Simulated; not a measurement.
## 1T-MgBr2 monolayer in a perpendicular field

Aim: how the 1T-MgBr2 monolayer screens a field along its normal, and what the field does to its bands. A positive field points along +c.

Main program and level: unnamed code; plane-wave DFT, PBE-D3(BJ), built-in PAW (set soft_1); PAW set soft_1.

**1. Starting point**

The cell holds 3 atoms: 2 Br and 1 Mg. Cell: a = 3.880 Å, b = 3.880 Å, c = 35.976 Å, α = 90.0°, β = 90.0°, γ = 120.0°. Vacuum lies along c.

**2. Relaxation**

The starting cell is a guess, so the in-plane lattice and the atoms are relaxed first, with the slab cut off from its images along the normal.

Contents of input.yaml:

```yaml
crystal:
  lattice:
    - [3.88, 0.0, 0.0]
    - [-1.94, 3.3601785667, 0.0]
    - [0.0, 0.0, 35.9762123633]
  atoms:
    - { symbol: Br, position: [0.6666666667, 0.3333333333, 0.4655854216] }
    - { symbol: Mg, position: [0.0, 0.0, 0.5] }
    - { symbol: Br, position: [0.3333333333, 0.6666666667, 0.5344145784] }
  periodic: [true, true, false]
kpoints:
  mp_grid: { grid: [12, 12, 1] }
hamiltonian:
  xc: pbe
  dispersion: d3bj
  pseudopotentials: { kind: paw, paw: { folder: soft_1 } }
scf:
  occupations: { method: fermi_dirac, width: 0.05 }
  convergence: { dr2_threshold: 1.0e-09 }
relax:
  f_tol: 0.004
  max_steps: 90
  cell: {}
output:
  write_potential: true
  write_density: true
  volumetric_format: npy
```

Run with:

```console
dft run input.yaml --threads 2 --pin off --max-ram 3072MiB --backend cpu --events-out ev --progress --plain --runs-dir out
```

Numbers of over 12 decimals in the logs are rounded to 6 here.

The program printed:

```text
Warning: relax.cell: scf.convergence.dr2_threshold = 1e-9 eV is looser than the 1.92732847507e-10 eV advised for a relaxation that steers and ends on the stress (1e-10 eV for each atom of the cell: 3, times the square of relax.cell.stress_2d_tol = 0.05 N/m over 12.5 Å (the atoms' height at the walk's start and 5 Å past either face), 4.008e-2 GPa, over a crystal's default 0.05). What an SCF threshold leaves in a stress goes as its square root, and in the free energy as the threshold itself, and one threshold admits the most on a small cell: [figures from the program's tests cut] Set scf.convergence.dr2_threshold to 1.92732847507e-10 eV or tighter. [rest of the remark cut]
Engine: dft, aarch64-unknown-linux-gnu
Pseudopotentials: kind: paw
Pseudopotential: Br, paw, valence charge 7, recommended cutoff 420 eV (normal), soft_1/Br.paw
Pseudopotential: Mg, paw, valence charge 10, recommended cutoff 420 eV (normal), soft_1/Mg.paw
Functional definition: PBE
  parameter kappa = 0.804
  parameter beta = 0.066725
  exchange = pbe_x(kappa = kappa, mu = beta*pi^2/3)
  correlation = pbe_c(beta = beta)
Crystal: 3 atoms, lattice volume = 469.040 Å³
Basis set: ecut = 420 eV, 9289 PW (Γ), exchange–correlation on 54×54×486 points (8 copies of the dense FFT grid, shifted against one another)
Bands: 16, of which v1, the nominal top of the filled ones, is band 12 counted from 1 (11 counted from 0)
Symmetry: 12 space group operations
Space group: P-3m1 (ITA 164), of the structure as read, at distance tolerance 7.8e-5 Å
k-points: 19 of 144
Non-local potential: Br, projectors of the file, l = 0: 2, l = 1: 2, l = 2: 2
Non-local potential: Mg, projectors of the file, l = 0: 3, l = 1: 2, l = 2: 1
PAW form: soft (Blöchl's): semilocal exchange-correlation on the pseudo side does not see the compensation charge
PAW one-centre angular grid: Br, 110 points (default); XC on 64 Gauss nodes
PAW one-centre angular grid: Mg, 110 points (default); XC on 64 Gauss nodes
Initial density: superposition of atomic densities (neutral atoms: chi_scale 0, normalization atom)
Initial wavefunctions: pseudopotential atomic-orbital guess
Functional: x = pbe(κ = 0.804, μ = 0.219515), c = pbe(β = 0.066725)
SCF iter   1: F=—  HF=-7495.049485 eV  |F-HF|=—  |Δ(HF+E_count)|=         —  Δρ=1.01e-2  dr2=7.57e-1  ethr=3.10e-3  ⟨swp⟩=17.2  Hψ=3185  notcnv=0
preconditioner: auto → Resta (q_TF=auto, 1.662 Å⁻¹)  ε∞=1.3  [insulator: Δε(μ)=5.394 eV  Ē_g=12.406 eV  σ=0.050 eV  W_gap=1.00  n_scr=18 (ndim 8)  ℏωp=6.9 eV  f_vac=0.812  D(μ)=0.00/eV (n_scr^D=0)  ε∞_Penn≈1.3  vacuum switching on, ρ_ref=1.1e-2 e/Å³]
SCF iter   2: F=—  HF=-7494.834590 eV  |F-HF|=—  |Δ(HF+E_count)|=   2.15e-1  Δρ=3.98e-3  dr2=6.45e-2  ethr=3.10e-3  ⟨swp⟩=2.4  Hψ=666  notcnv=0
SCF iter   3: F=—  HF=-7494.836319 eV  |F-HF|=—  |Δ(HF+E_count)|=   1.73e-3  Δρ=1.37e-3  dr2=6.74e-3  ethr=2.69e-4  ⟨swp⟩=3.2  Hψ=581  notcnv=0
SCF iter   4: F=—  HF=-7494.838918 eV  |F-HF|=—  |Δ(HF+E_count)|=   2.60e-3  Δρ=1.85e-4  dr2=2.08e-4  ethr=2.81e-5  ⟨swp⟩=2.6  Hψ=648  notcnv=0
SCF iter   5: F=—  HF=-7494.838890 eV  |F-HF|=—  |Δ(HF+E_count)|=   2.82e-5  Δρ=6.68e-5  dr2=2.01e-5  ethr=8.65e-7  ⟨swp⟩=2.6  Hψ=524  notcnv=0
SCF iter   6: F=—  HF=-7494.838861 eV  |F-HF|=—  |Δ(HF+E_count)|=   2.95e-5  Δρ=1.81e-5  dr2=3.04e-6  ethr=8.37e-8  ⟨swp⟩=3.1  Hψ=583  notcnv=0
SCF iter   7: F=—  HF=-7494.838859 eV  |F-HF|=—  |Δ(HF+E_count)|=   1.87e-6  Δρ=2.43e-6  dr2=2.87e-8  ethr=1.27e-8  ⟨swp⟩=2.4  Hψ=466  notcnv=0
SCF iter   8: F=—  HF=-7494.838939 eV  |F-HF|=—  |Δ(HF+E_count)|=   8.04e-5  Δρ=6.59e-7  dr2=2.39e-9  ethr=1.19e-10  ⟨swp⟩=3.6  Hψ=707  notcnv=0
SCF iter   9: F=-7494.838939 eV  HF=-7494.838939 eV  |F-HF|=9.64e-11  |Δ(HF+E_count)|=   1.37e-9  Δρ=7.13e-8  dr2=2.03e-11  ethr=4.17e-12  ⟨swp⟩=11.2  Hψ=2155  notcnv=0
SCF 1 converged in 9 iterations: F = -7494.838939 eV  dr2 = 2.03e-11
  greatest PAW one-centre occupation: 1.000 electrons in one spin orbital (limit 2), on the Mg atom at site 1 (counted from 0), in its partial waves of l = 0
relax step   1: F+E_penalty+E_count = -7494.83893901 eV  Δ(F+E_penalty+E_count) = +0.000e0 eV  max|allowed force component| = 1.823e0 eV/Å  Δτ_max = 0.0000 Å  P = +3.297 N/m  Ω = 469.040 Å³  fix = [c, alpha, beta]  reactions: c +0.000 N/m  (9 SCF iters, accepted)
Crystal: 3 atoms, lattice volume = 470.027 Å³
Basis set: ecut = 420 eV, 9313 PW (Γ), exchange–correlation on 54×54×486 points (8 copies of the dense FFT grid, shifted against one another)
Initial density: handed on by an earlier stage of this run
Initial wavefunctions: those handed on with the density
iter 1 solved again at ethr=2.74e-4 eV; its pass at ethr=3.10e-3 eV (dr2=6.58e-2 eV) is discarded
SCF iter   1: F=—  HF=-7495.273582 eV  |F-HF|=—  |Δ(HF+E_count)|=         —  Δρ=2.47e-3  dr2=5.77e-2  ethr=2.74e-4  ⟨swp⟩=2.2  Hψ=2787  notcnv=0
preconditioner: auto → Resta (q_TF=auto, 1.662 Å⁻¹)  ε∞=1.3  [insulator: Δε(μ)=5.006 eV  Ē_g=11.660 eV  σ=0.050 eV  W_gap=1.00  n_scr=18 (ndim 8)  ℏωp=6.9 eV  f_vac=0.806  D(μ)=0.00/eV (n_scr^D=0)  ε∞_Penn≈1.3  vacuum switching on, ρ_ref=9.9e-3 e/Å³]
SCF iter   2: F=—  HF=-7495.258896 eV  |F-HF|=—  |Δ(HF+E_count)|=   1.47e-2  Δρ=1.07e-3  dr2=5.41e-3  ethr=2.40e-4  ⟨swp⟩=3.1  Hψ=529  notcnv=0
SCF iter   3: F=—  HF=-7495.258113 eV  |F-HF|=—  |Δ(HF+E_count)|=   7.84e-4  Δρ=5.08e-4  dr2=1.01e-3  ethr=2.25e-5  ⟨swp⟩=2.2  Hψ=458  notcnv=0
SCF iter   4: F=—  HF=-7495.258107 eV  |F-HF|=—  |Δ(HF+E_count)|=   5.53e-6  Δρ=5.82e-5  dr2=1.49e-5  ethr=4.22e-6  ⟨swp⟩=2.6  Hψ=486  notcnv=0
SCF iter   5: F=—  HF=-7495.258079 eV  |F-HF|=—  |Δ(HF+E_count)|=   2.78e-5  Δρ=9.87e-6  dr2=6.89e-7  ethr=6.22e-8  ⟨swp⟩=3.4  Hψ=613  notcnv=0
SCF iter   6: F=—  HF=-7495.258158 eV  |F-HF|=—  |Δ(HF+E_count)|=   7.86e-5  Δρ=2.83e-6  dr2=2.99e-8  ethr=2.87e-9  ⟨swp⟩=2.8  Hψ=559  notcnv=0
SCF iter   7: F=-7495.258158 eV  HF=-7495.258158 eV  |F-HF|=8.46e-10  |Δ(HF+E_count)|=   2.33e-8  Δρ=4.09e-7  dr2=7.18e-10  ethr=4.17e-12  ⟨swp⟩=10.3  Hψ=2593  notcnv=0
SCF 2 converged in 7 iterations: F = -7495.258158 eV  dr2 = 7.18e-10
relax step   2: F+E_penalty+E_count = -7495.25815792 eV  Δ(F+E_penalty+E_count) = -4.192e-1 eV  max|allowed force component| = 3.789e-1 eV/Å  Δτ_max = 0.1949 Å  P = +0.007 N/m  Ω = 470.027 Å³  energy of the carried Pulay correction = -8.387e-6 eV  fix = [c, alpha, beta]  reactions: c +0.000 N/m  (7 SCF iters, accepted)
Crystal: 3 atoms, lattice volume = 469.086 Å³
iter 1 solved again at ethr=4.42e-5 eV; its pass at ethr=3.10e-3 eV (dr2=1.06e-2 eV) is discarded
SCF iter   1: F=—  HF=-7495.284736 eV  |F-HF|=—  |Δ(HF+E_count)|=         —  Δρ=9.97e-4  dr2=1.10e-2  ethr=4.42e-5  ⟨swp⟩=2.1  Hψ=2446  notcnv=0
preconditioner: auto → Resta (q_TF=auto, 1.662 Å⁻¹)  ε∞=1.4  [insulator: Δε(μ)=4.793 eV  Ē_g=11.512 eV  σ=0.050 eV  W_gap=1.00  n_scr=18 (ndim 8)  ℏωp=6.9 eV  f_vac=0.803  D(μ)=0.00/eV (n_scr^D=0)  ε∞_Penn≈1.4  vacuum switching on, ρ_ref=9.6e-3 e/Å³]
SCF iter   2: F=—  HF=-7495.281931 eV  |F-HF|=—  |Δ(HF+E_count)|=   2.80e-3  Δρ=4.34e-4  dr2=1.16e-3  ethr=4.42e-5  ⟨swp⟩=2.3  Hψ=499  notcnv=0
SCF iter   3: F=—  HF=-7495.281664 eV  |F-HF|=—  |Δ(HF+E_count)|=   2.67e-4  Δρ=2.11e-4  dr2=2.27e-4  ethr=4.82e-6  ⟨swp⟩=2.9  Hψ=488  notcnv=0
SCF iter   4: F=—  HF=-7495.281649 eV  |F-HF|=—  |Δ(HF+E_count)|=   1.48e-5  Δρ=6.96e-5  dr2=2.19e-5  ethr=9.45e-7  ⟨swp⟩=2.7  Hψ=456  notcnv=0
SCF iter   5: F=—  HF=-7495.281626 eV  |F-HF|=—  |Δ(HF+E_count)|=   2.30e-5  Δρ=1.56e-5  dr2=1.50e-6  ethr=9.12e-8  ⟨swp⟩=2.2  Hψ=439  notcnv=0
SCF iter   6: F=—  HF=-7495.281703 eV  |F-HF|=—  |Δ(HF+E_count)|=   7.73e-5  Δρ=2.77e-6  dr2=4.40e-8  ethr=6.26e-9  ⟨swp⟩=2.9  Hψ=617  notcnv=0
SCF iter   7: F=-7495.281703 eV  HF=-7495.281703 eV  |F-HF|=3.75e-10  |Δ(HF+E_count)|=   7.96e-9  Δρ=2.82e-7  dr2=2.90e-10  ethr=4.17e-12  ⟨swp⟩=10.7  Hψ=2558  notcnv=0
SCF 3 converged in 7 iterations: F = -7495.281703 eV  dr2 = 2.90e-10
  Residual-converged pass: ⟨swp⟩=1.1  Hψ=383  notcnv=0  max |occ|·‖R‖ = 6.9e-9 eV (tolerance 1.0e-8 eV)  dr2=2.90e-10  dr2_onsite=5.71e-11  max |Δocc| = 0.0e0
relax step   3: F+E_penalty+E_count = -7495.28170308 eV  Δ(F+E_penalty+E_count) = -2.355e-2 eV  max|allowed force component| = 6.616e-2 eV/Å  Δτ_max = 0.0751 Å  P = -0.750 N/m  Ω = 469.086 Å³  energy of the carried Pulay correction = -3.927e-7 eV  fix = [c, alpha, beta]  reactions: c -0.000 N/m  (7 SCF iters, accepted)
[...]
relax step   4: F+E_penalty+E_count = -7495.28716504 eV  Δ(F+E_penalty+E_count) = -5.462e-3 eV  max|allowed force component| = 9.781e-3 eV/Å  Δτ_max = 0.0022 Å  P = -0.425 N/m  Ω = 463.948 Å³  energy of the carried Pulay correction = +4.355e-5 eV  fix = [c, alpha, beta]  reactions: c -0.000 N/m  (6 SCF iters, accepted)
[...]
relax step   5: F+E_penalty+E_count = -7495.29027521 eV  Δ(F+E_penalty+E_count) = -3.110e-3 eV  max|allowed force component| = 1.160e-2 eV/Å  Δτ_max = 0.0090 Å  P = +0.020 N/m  Ω = 455.505 Å³  energy of the carried Pulay correction = +1.168e-4 eV  fix = [c, alpha, beta]  reactions: c +0.000 N/m  (6 SCF iters, accepted)
[...]
relax step   6: F+E_penalty+E_count = -7495.29029696 eV  Δ(F+E_penalty+E_count) = -2.176e-5 eV  max|allowed force component| = 1.565e-3 eV/Å  Δτ_max = 0.0016 Å  P = +0.002 N/m  Ω = 455.513 Å³  energy of the carried Pulay correction = +1.167e-4 eV  fix = [c, alpha, beta]  reactions: c +0.000 N/m  (5 SCF iters, accepted)
Initial wavefunctions: pseudopotential atomic-orbital guess (no wavefunctions were taken with the density)
iter 1 solved again at ethr=1.64e-6 eV; its pass at ethr=3.10e-3 eV (dr2=3.95e-4 eV) is discarded
SCF iter   1: F=—  HF=-7495.290141 eV  |F-HF|=—  |Δ(HF+E_count)|=         —  Δρ=6.02e-6  dr2=2.04e-8  ethr=1.64e-6  ⟨swp⟩=4.2  Hψ=4217  notcnv=0
eigensolver tolerance schedule: the retry pair's looser diagonalisation over-reported the residual by 19317.66 of it (diagonalisation noise at an unbounded share of the residual, at the tolerance the schedule requests for it); recorded, not acted on — ethr = c·dr2/N_el stays at c = 1.0e-1
preconditioner: auto → Resta (q_TF=auto, 1.670 Å⁻¹)  ε∞=1.4  [insulator: Δε(μ)=4.847 eV  Ē_g=11.599 eV  σ=0.050 eV  W_gap=1.00  n_scr=18 (ndim 8)  ℏωp=7.0 eV  f_vac=0.803  D(μ)=0.00/eV (n_scr^D=0)  ε∞_Penn≈1.4  vacuum switching on, ρ_ref=9.8e-3 e/Å³]
SCF iter   2: F=—  HF=-7495.290191 eV  |F-HF|=—  |Δ(HF+E_count)|=   5.04e-5  Δρ=3.37e-6  dr2=9.54e-9  ethr=8.51e-11  ⟨swp⟩=5.9  Hψ=1144  notcnv=0
SCF iter   3: F=—  HF=-7495.290191 eV  |F-HF|=—  |Δ(HF+E_count)|=   2.70e-8  Δρ=1.02e-6  dr2=2.01e-9  ethr=3.98e-11  ⟨swp⟩=2.0  Hψ=532  notcnv=0
SCF iter   4: F=-7495.290191 eV  HF=-7495.290191 eV  |F-HF|=2.56e-10  |Δ(HF+E_count)|=   3.97e-9  Δρ=3.39e-7  dr2=2.03e-10  ethr=4.17e-12  ⟨swp⟩=17.9  Hψ=2738  notcnv=0
SCF 7 converged in 4 iterations: F = -7495.290191 eV  dr2 = 2.03e-10
relax step   7: F+E_penalty+E_count = -7495.29019105 eV  Δ(F+E_penalty+E_count) = +1.059e-4 eV  max|allowed force component| = 1.601e-3 eV/Å  Δτ_max = 0.0000 Å  P = +0.002 N/m  Ω = 455.513 Å³  fix = [c, alpha, beta]  reactions: c +0.000 N/m  stress off target by 1.77e-3 N/m on what of the cell is left free  SCF on the basis re-selected at this cell (its energy is not comparable with the rows above)  (4 SCF iters)
basis re-selected at this cell: Δ(F+E_penalty+E_count) = +1.059e-4 eV, ΔP = -0.000 N/m vs the last step (what re-selecting the basis moved, of the pressure what is left beyond the Pulay correction that the steps carried, after the strain that the cell walked since its last selection, with what the two solves' SCF thresholds leave and, on support functions, any second-order correction that the steps lacked; it is no m [...]
SCF converged after 4 iterations
Free energy (F): -7495.290191 eV
Harris-Foulkes:  -7495.290191 eV  (|F-HF|=2.56e-10)
Internal energy: -7495.290191 eV  (E = F + TS)
E sigma→0 (E₀):  -7495.290191 eV
Fermi energy:    -4.856045 eV
--- Per-component energies (eV) ---
  E_band       = -639.201442
  E_kinetic    = 335.030181
  E_local      = -33147.490174  (includes V_loc(G=0)·N_el)
  E_nonlocal   = 298.003827
  E_hartree    = 16091.862536
  E_xc         = -421.351273
  E_vxc        = -253.249946  (∫ρ·V_xc dr)
  E_paw        = -4929.001026  (= ΣΔE_a)
  E_vpaw       = -55.220810  (= ΣTr[D̂ρ^β])
  E_aug_tail   = -0.000168  (compensation charges beyond the density's cutoff)
  E_ewald      = 14278.243145
  E_disp       = -0.587238  (pairwise vdW)
  E_smearing   = -0.000000  (= −TS)
  E_closure    = 0.000000  (closes the sum)
  Σ components = -7495.290191   (vs F -7495.290191, Δ=0.00e0)
--- Forces (eV/Å), atoms counted from 1 ---
  atom   1  Br    -0.00000000     0.00000000    -0.00160118
  atom   2  Mg    -0.00000000     0.00000000     0.00000000
  atom   3  Br     0.00000000    -0.00000000     0.00160118
  max |Σ_I F_I| component: 2.17e-19 eV/Å
--- 2D stress c σ (N/m, compression-positive) ---
        0.001773       0.000000       0.000000
        0.000000       0.001773       0.000000
        0.000000       0.000000       0.000000
  P = ½ c Tr σ = 0.0018 N/m
--- Band table (eV; the first three rows and the last of 19) ---
  k-point 0: bands = [... 8 lower, -7.6440, -7.6440, -7.3303, -7.3303, -2.4829, -1.2665 (-1.2665°), -0.3093, -0.1591]
  k-point 1: bands = [... 8 lower, -7.7169, -7.7130, -7.5497, -7.3518, -2.2106, -0.9863 (-0.9863°), -0.2271, -0.0854]
  k-point 2: bands = [... 8 lower, -8.0576, -7.8800, -7.7220, -7.4235, -1.6243, -0.5095 (-0.5096°), -0.0323, 0.1485]
  k-point 18: bands = [... 8 lower, -9.6799, -9.0813, -7.9964, -7.9964, -0.9530, 0.7607, 0.7607, 2.2512]
  ° read free of the cell's end (the report's vacuum.weakly_bound_levels)
--- Relaxed structure (6 steps of the walk, 6 accepted, 1 SCFs on fresh bases) ---
  F+E_penalty+E_count = -7495.29019105 eV   max|allowed force component| = 1.601e-3 eV/Å   (the final SCF, on the basis selected at the relaxed cell)
  cell:  # Å, volume = 455.5134 Å³
    - [3.823645, 0, 0]
    - [-1.911822, 3.311374, 0]
    - [0, 0, 35.9762123633]
  atoms:
    - { symbol: Br, position: [0.666667, 0.333333, 0.457845] }
    - { symbol: Mg, position: [0, 0, 0.5] }
    - { symbol: Br, position: [0.333333, 0.666667, 0.542155] }
```

Elapsed: 23 s, on 2 threads of Arm Neoverse V2, shared host; peak memory 0.65 GiB; 44 s of CPU time.

Relaxation path:

| step | energy less that of the first step (eV) | largest force component (eV/Å) | volume (Å³) |
| --- | --- | --- | --- |
| 1 | 0.0000 | 1.8234 | 469.04 |
| 2 | -0.4192 | 0.3789 | 470.03 |
| 3 | -0.4428 | 0.0662 | 469.09 |
| 4 | -0.4482 | 0.0098 | 463.95 |
| 5 | -0.4513 | 0.0116 | 455.50 |
| 6 | -0.4514 | 0.0016 | 455.51 |
| 7* | -0.4513 | 0.0016 | 455.51 |

Relaxation steps marked * repeat the geometry before them on a plane-wave basis chosen anew for their cell, so energy and pressure can jump there.

The run keeps the 12 symmetry operations that it works with, so distortions that break them were not tested.

| cell as run | before | after | change |
| --- | --- | --- | --- |
| a (Å) | 3.880 | 3.824 | -1.5 % |
| b (Å) | 3.880 | 3.824 | -1.5 % |

The atoms that moved most (Å, along periodic axes as changes of fractional coordinates times the final cell, across vacuum about the mean position):

| atom | dx | dy | dz | length |
| --- | --- | --- | --- | --- |
| Br1 | 0.000 | 0.000 | -0.278 | 0.278 |
| Br3 | 0.000 | 0.000 | 0.278 | 0.278 |

The relaxed structure:

```cif
data_structure
_symmetry_space_group_name_H-M 'P 1'
_symmetry_Int_Tables_number 1
_cell_length_a 3.8236
_cell_length_b 3.8236
_cell_length_c 35.9762
_cell_angle_alpha 90.000
_cell_angle_beta 90.000
_cell_angle_gamma 120.000
_cell_volume 455.51
loop_
_atom_site_label
_atom_site_type_symbol
_atom_site_fract_x
_atom_site_fract_y
_atom_site_fract_z
_atom_site_occupancy
Br1 Br 0.66667 0.33333 0.45784 1
Mg2 Mg 0.00000 0.00000 0.50000 1
Br3 Br 0.33333 0.66667 0.54216 1
```

Numbers from this step:

```
gap on the k-mesh : 4.847 eV
```

The lattice constant a goes from 3.880 to 3.824 Å.

(Continued in part 2 of 2.)

[Logs are printed without paths, hosts, clocks, repeated set-up lines and the standing remarks that a program may print on its own settings, such as how far it seeks lower states.]

[Hosts, paths, dates, database ids (printed as entryN), source tags and the programs' standing remarks are cut or masked in the printed files.]

[Maps of the electrostatic potential energy from the program leave out the sawtooth potential of an applied field or a dipole correction, so their vacuum need not be flat; planar profiles and work functions include it.]
